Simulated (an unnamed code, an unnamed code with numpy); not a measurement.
# In3Ga5As8 (alloy, x = 0.625, one random ordering in a cell of 16 atoms, cell built by hand): band edges, effective masses and transport, part 2 of 2

Wanted: the gap, valleys, effective masses and constant-relaxation-time transport of In3Ga5As8 (alloy, x = 0.625, one random ordering in a cell of 16 atoms, cell built by hand).

unnamed code; DFT r2SCAN, scalar-relativistic, plane waves, PAW; PAW set soft_1.

So far, gap on the ground-state mesh (eV): step 2 (a first look on a coarse mesh) 0.524; step 3 (rough relaxation) 0.353; step 4 (relaxing the structure) 0.355; step 5 (tight relaxation) 0.355; step 7 (effective masses) 0.355.

The structure was built from a prototype and need not be the compound's stable phase.

**8. Transport from the interpolated bands**

The bands are interpolated by star functions and summed on a fine mesh. With rigid bands and one relaxation time τ, the Seebeck coefficient is free of τ and the conductivities scale with it.

This step: DFT r2SCAN, scalar-relativistic, plane waves, PAW; PAW set soft_1 (unnamed code with numpy post-processing).

Numbers from this step:

```yaml
hole_density_of_states_mass_at_300_k: 0.938 m_e, all valleys
electron_density_of_states_mass_at_300_k: 0.0506 m_e, all valleys; rough where light
gap_used: 0.3552 eV
```

Rigid bands, constant relaxation time; rows that the mesh does not resolve are left out; y agrees with x. Transport, by row:

| T (K) | doping (cm^-3, + holes) | mu - E_VBM (eV) | S x (uV/K) | S z (uV/K) | sigma/tau x (1/(Ω m s)) | sigma/tau z (1/(Ω m s)) | kappa_e/tau x (W/(m K s)) | kappa_e/tau z (W/(m K s)) | S² sigma/tau x (W/(m K² s)) | S² sigma/tau z (W/(m K² s)) | R_H, B along z (cm³/C) | Lorenz number (1e-8 V²/K²) | conductivity mass (m_e) | minority/majority carriers | mean S with tau ~ 1/DOS (uV/K) |
| --- | --- | --- | --- | --- | --- | --- | --- | --- | --- | --- | --- | --- | --- | --- | --- |
| 300 | -1.00e21 | 1.472 | -24 | -24.5 | 9.58e19 | 9.58e19 | 6.83e14 | 6.81e14 | 5.51e10 | 5.77e10 | -0.00438 | 2.38 | 0.294 | 4.20e-27 | -12.3 |
| 300 | -3.00e20 | 1.24 | -38.3 | -39.4 | 3.36e19 | 3.24e19 | 2.53e14 | 2.44e14 | 4.93e10 | 5.02e10 | -0.0154 | 2.51 | 0.254 | 1.10e-22 | -0.1 |
| 300 | -1.00e20 | 1.069 | -30.9 | -32.1 | 1.47e19 | 1.39e19 | 1.16e14 | 1.10e14 | 1.41e10 | 1.44e10 | -0.0579 | 2.62 | 0.195 | 2.50e-19 | 35.8 |
| 300 | -3.00e19 | 0.8318 | -19.3 | -17.7 | 7.82e18 | 7.39e18 | 5.63e13 | 5.33e13 | 2.92e9 | 2.30e9 | -0.207 | 2.4 | 0.11 | 8.10e-15 | 6 |
| 300 | 1.00e17 | 0.1403 | 704.5 | 713 | 5.98e15 | 5.14e15 | 7.05e10 | 6.43e10 | 2.97e9 | 2.62e9 | 38.2 | 4 | 0.495 | 7.00e-4 | 117.4 |
| 300 | 1.00e18 | 0.0805 | 517 | 526.6 | 5.94e16 | 5.11e16 | 4.02e11 | 3.50e11 | 1.59e10 | 1.42e10 | 4.21 | 2.26 | 0.498 | 6.90e-6 | 431.2 |
| 300 | 3.00e18 | 0.0514 | 423.6 | 432.9 | 1.78e17 | 1.54e17 | 1.20e12 | 1.04e12 | 3.20e10 | 2.88e10 | 1.39 | 2.24 | 0.497 | 7.50e-7 | 345.3 |
| 300 | 1.00e19 | 0.018 | 323.7 | 332.3 | 5.95e17 | 5.17e17 | 3.97e12 | 3.47e12 | 6.23e10 | 5.71e10 | 0.401 | 2.23 | 0.495 | 6.20e-8 | 248.9 |
| 300 | 3.00e19 | -0.0164 | 238.2 | 245.2 | 1.80e18 | 1.58e18 | 1.18e13 | 1.05e13 | 1.02e11 | 9.53e10 | 0.122 | 2.19 | 0.49 | 5.40e-9 | 171.1 |
| 300 | 1.00e20 | -0.0657 | 153.7 | 158.2 | 6.19e18 | 5.61e18 | 3.93e13 | 3.58e13 | 1.46e11 | 1.40e11 | 0.0322 | 2.12 | 0.47 | 2.40e-10 | 107.7 |
| 300 | 3.00e20 | -0.1371 | 85.6 | 88.4 | 1.94e19 | 1.82e19 | 1.26e14 | 1.18e14 | 1.42e11 | 1.42e11 | 0.0126 | 2.16 | 0.445 | 5.10e-12 | 59 |
| 300 | 1.00e21 | -0.2836 | 40.4 | 40.2 | 6.06e19 | 5.83e19 | 4.34e14 | 4.13e14 | 9.91e10 | 9.41e10 | 0.00463 | 2.38 | 0.471 | 5.30e-15 | 19.4 |
| 600 | -3.00e20 | 1.224 | -72.4 | -74.8 | 3.35e19 | 3.24e19 | 5.29e14 | 5.15e14 | 1.75e11 | 1.81e11 | -0.0159 | 2.64 | 0.255 | 1.40e-11 | 12.1 |
| 600 | -1.00e20 | 1.045 | -60.5 | -61.6 | 1.48e19 | 1.40e19 | 2.66e14 | 2.54e14 | 5.40e10 | 5.31e10 | -0.0594 | 3.01 | 0.194 | 1.30e-9 | 55.3 |
| 600 | -3.00e19 | 0.8169 | -43.3 | -43.1 | 7.54e18 | 7.13e18 | 1.12e14 | 1.06e14 | 1.42e10 | 1.33e10 | -0.213 | 2.47 | 0.114 | 3.60e-7 | 12.5 |
| 600 | -1.00e19 | 0.6172 | -72.5 | -72 | 3.58e18 | 3.40e18 | 4.72e13 | 4.48e13 | 1.88e10 | 1.76e10 | -0.639 | 2.2 | 0.0801 | 5.20e-5 | -21.3 |
| 600 | 1.00e17 | 0.2861 | -167.6 | -172.8 | 1.22e17 | 1.16e17 | 1.22e13 | 1.14e13 | 3.42e9 | 3.45e9 | -20.7 | 16.6 | - | 0.68 | -286.2 |
| 600 | 1.00e18 | 0.2227 | 272.1 | 265.2 | 9.79e16 | 9.08e16 | 1.53e13 | 1.45e13 | 7.25e9 | 6.39e9 | -8.54 | 26.2 | - | 0.062 | -369.6 |
| 600 | 3.00e18 | 0.1684 | 464.1 | 466.5 | 1.99e17 | 1.82e17 | 9.32e12 | 8.86e12 | 4.28e10 | 3.96e10 | 0.239 | 7.91 | 0.441 | 0.0078 | -344.5 |
| 600 | 1.00e19 | 0.1052 | 415.8 | 420.8 | 6.24e17 | 5.71e17 | 9.35e12 | 8.64e12 | 1.08e11 | 1.01e11 | 0.349 | 2.5 | 0.465 | 7.00e-4 | 29.1 |
| 600 | 3.00e19 | 0.0448 | 328.1 | 332.9 | 1.87e18 | 1.72e18 | 2.20e13 | 2.02e13 | 2.01e11 | 1.90e11 | 0.125 | 1.96 | 0.465 | 7.20e-5 | 218.9 |
| 600 | 1.00e20 | -0.0296 | 230.1 | 234 | 6.27e18 | 5.81e18 | 7.20e13 | 6.62e13 | 3.32e11 | 3.18e11 | 0.038 | 1.91 | 0.461 | 5.10e-6 | 173.8 |
| 600 | 3.00e20 | -0.1183 | 147.1 | 149.4 | 1.89e19 | 1.78e19 | 2.24e14 | 2.08e14 | 4.09e11 | 3.97e11 | 0.0136 | 1.96 | 0.456 | 3.10e-7 | 104.9 |
| 600 | 1.00e21 | -0.2738 | 76.3 | 75 | 5.95e19 | 5.68e19 | 7.59e14 | 7.07e14 | 3.46e11 | 3.19e11 | 0.00461 | 2.11 | 0.481 | 4.60e-9 | 42.6 |
| 900 | -1.00e20 | 1.008 | -92.2 | -94.3 | 1.46e19 | 1.39e19 | 4.33e14 | 4.18e14 | 1.25e11 | 1.24e11 | -0.0618 | 3.3 | 0.196 | 3.70e-6 | 55.5 |
| 900 | -3.00e19 | 0.7855 | -76.4 | -76.6 | 7.12e18 | 6.74e18 | 1.77e14 | 1.69e14 | 4.15e10 | 3.96e10 | -0.224 | 2.77 | 0.121 | 2.20e-4 | 9.8 |
| 900 | -1.00e19 | 0.592 | -108.1 | -107.8 | 3.33e18 | 3.16e18 | 7.08e13 | 6.73e13 | 3.89e10 | 3.67e10 | -0.655 | 2.37 | 0.0868 | 0.0078 | -41.1 |
| 900 | -1.00e18 | 0.3916 | -146.9 | -147.5 | 8.88e17 | 8.44e17 | 5.64e13 | 5.30e13 | 1.91e10 | 1.84e10 | -2.73 | 7.03 | - | 0.51 | -149.8 |
| 900 | -1.00e17 | 0.3652 | -123.4 | -124.7 | 7.30e17 | 6.94e17 | 6.58e13 | 6.18e13 | 1.11e10 | 1.08e10 | -3.17 | 9.98 | - | 0.94 | -170.5 |
| 900 | 1.00e17 | 0.3596 | -115.5 | -117 | 7.02e17 | 6.67e17 | 6.81e13 | 6.40e13 | 9.37e9 | 9.13e9 | -3.24 | 10.8 | - | 0.94 | -175 |
| 900 | 1.00e18 | 0.3357 | -68 | -70.4 | 6.05e17 | 5.74e17 | 7.86e13 | 7.39e13 | 2.80e9 | 2.85e9 | -3.41 | 14.4 | - | 0.53 | -195.4 |
| 900 | 3.00e18 | 0.293 | 75.6 | 72.1 | 5.24e17 | 4.95e17 | 9.26e13 | 8.74e13 | 3.00e9 | 2.58e9 | -2.75 | 19.6 | - | 0.19 | -233.8 |
| 900 | 1.00e19 | 0.213 | 339.6 | 339.2 | 7.46e17 | 6.97e17 | 7.44e13 | 7.05e13 | 8.60e10 | 8.02e10 | -0.295 | 11.1 | 0.397 | 0.026 | -281.5 |
| 900 | 3.00e19 | 0.127 | 360.8 | 362.8 | 1.89e18 | 1.76e18 | 5.43e13 | 5.06e13 | 2.46e11 | 2.32e11 | 0.0983 | 3.2 | 0.46 | 0.0031 | -174 |
| 900 | 1.00e20 | 0.0245 | 276 | 277.8 | 6.14e18 | 5.75e18 | 1.04e14 | 9.48e13 | 4.68e11 | 4.44e11 | 0.0401 | 1.86 | 0.469 | 2.50e-4 | 115.8 |
| 900 | 3.00e20 | -0.086 | 189.1 | 189.7 | 1.82e19 | 1.72e19 | 2.94e14 | 2.69e14 | 6.52e11 | 6.19e11 | 0.0142 | 1.78 | 0.473 | 2.00e-5 | 131 |
| 900 | 1.00e21 | -0.2572 | 104.2 | 102 | 5.71e19 | 5.40e19 | 9.54e14 | 8.78e14 | 6.19e11 | 5.62e11 | 0.00458 | 1.84 | 0.503 | 6.60e-7 | 63.4 |

Mean of the diagonal. The Seebeck coefficient by p-type doping:

```csv
p-type doping (cm^-3),300 K (μV/K),600 K (μV/K),900 K (μV/K)
1.0e17,707,-169,-116
1.0e18,520,270,-68.8
3.0e18,427,465,74.5
1.0e19,327,418,340
3.0e19,240,330,362
1.0e20,155,231,277
3.0e20,86.6,148,189
1.0e21,40.3,75.8,104
```

The density of states has structure finer than the step of the table below, so its rows give means over 0.1 eV, whole bins alone (the curve runs from -1.5 to 1.84 eV). Peaks (eV: height): -1.36: 12.1, -0.96: 10.2.

Table of density of states by energy, zero at the valence-band maximum; means over each step:

```
energy (eV)  density of states (states/eV/cell)
       -1.4                                10.9
       -1.3                                9.44
       -1.2                                8.56
       -1.1                                8.53
       -1.0                                9.09
       -0.9                                8.59
       -0.8                                6.21
       -0.7                                4.89
       -0.6                                4.42
       -0.5                                3.88
       -0.4                                3.18
       -0.3                                2.53
       -0.2                                1.82
       -0.1                                1.13
        0.0                               0.180
        0.1                                   0
        0.2                                   0
        0.3                              5.0e-5
        0.4                             0.00635
        0.5                              0.0144
        0.6                              0.0237
        0.7                              0.0343
        0.8                              0.0490
        0.9                              0.0736
        1.0                               0.131
        1.1                               0.318
        1.2                               0.577
        1.3                               0.943
        1.4                                1.42
        1.5                                1.69
        1.6                                2.04
        1.7                                2.86
```

The hot, lightly doped rows show conduction by both carriers. Its onset is set by the gap, which a semilocal level does not get right.

Settings: bands on 8×8×8 points, 398 star functions (5 a point), sums on 50×50×60; no shift of the gap.

The thermal density-of-states mass of electrons, 0.051 mₑ, differs from 0.028 mₑ from the curvature and the valley count: the sum on the mesh is rough for so light a band.

**9. Results**

```
gap                                                      : 0.355 eV, direct
valence-band maximum                                     : Γ
conduction-band minimum                                  : Γ
electron masses (mₑ)                                     : 0.0266, 0.0266, 0.0321
hole masses along [100], from the top branch down (mₑ)   : 3.41, 0.0248, 0.477
hole masses along [001], from the top branch down (mₑ)   : 0.407, 0.407, 0.0313
Seebeck coefficient at 300 K, p-type 1e19 cm⁻³ (x, y, z) : 324, 324, 332 µV/K
```

In3Ga5As8 (alloy, x = 0.625, one random ordering in a cell of 16 atoms, cell built by hand) has a direct gap of 0.36 eV at this level, from Γ to Γ, with conductivity masses of 0.028 mₑ (from the curvature) for electrons and 0.50 mₑ (thermal average) for holes. It turns non-parabolic quickly (2.6 per eV), so the mass rises with filling. The valence top is 2-fold degenerate, so holes have several branches whose masses depend on direction. At 1e20 cm⁻³ and 300 K the power factor over τ is larger for holes, by a factor of 10; equal relaxation times are assumed, which favours heavy bands. At low doping and high temperature, carriers excited across this gap cut the Seebeck coefficient and raise the Lorenz number. At 300 K and 1e18 cm⁻³ the holes give a Lorenz number of 2.26e-8 V²/K², against 1.86e-8 for one parabolic band: non-parabolic or further bands raise it, and so does an edge that the interpolation resolves poorly, so the value is rough. Semilocal functionals usually give gaps that are too small, and light masses that are too light along with them. Spin–orbit coupling is left out, which can shift and split bands of the heavier elements. The PAW files were made for PBE, whichever functional acts on the valence electrons. One small ordered cell stands for the alloy; a random alloy has other splittings and another bowing.

Wall times in the study that this comes from, which may hold more runs than are used here (unnamed code, r2SCAN, In3Ga5As8, 16 atoms, cutoff 500 eV), all on 4 threads of Intel Xeon at 2.50GHz (Skylake/Cascade Lake), shared host:

| run | k-mesh | dense mesh | runs | wall time |
| --- | --- | --- | --- | --- |
| SCF | 4×4×4 | – | 1 | 1.8 min |
| cell relaxation | 4×4×4 | – | 1 | 8.3 min |
| cell relaxation | 6×6×6 | – | 2 | 10 to 12 min each |
| SCF, dense-mesh levels and bands, from a saved state | 6×6×6 | 8×8×8 | 1 | 9.1 min |
| SCF and states at listed k-points, from a saved state | 6×6×6 | – | 1 | 9.5 min |

Each time is that of one step. Some steps read the files of earlier runs, which need not all be listed here.

[Launcher and loader lines and one remark on files are left out of these logs.]

[Logs are printed without paths, hosts, clocks, repeated set-up lines and the standing remarks that a program may print on its own settings, such as how far it seeks lower states.]

[Hosts, paths, dates, database ids (printed as entryN), source tags and the programs' standing remarks are cut or masked in the printed files.]
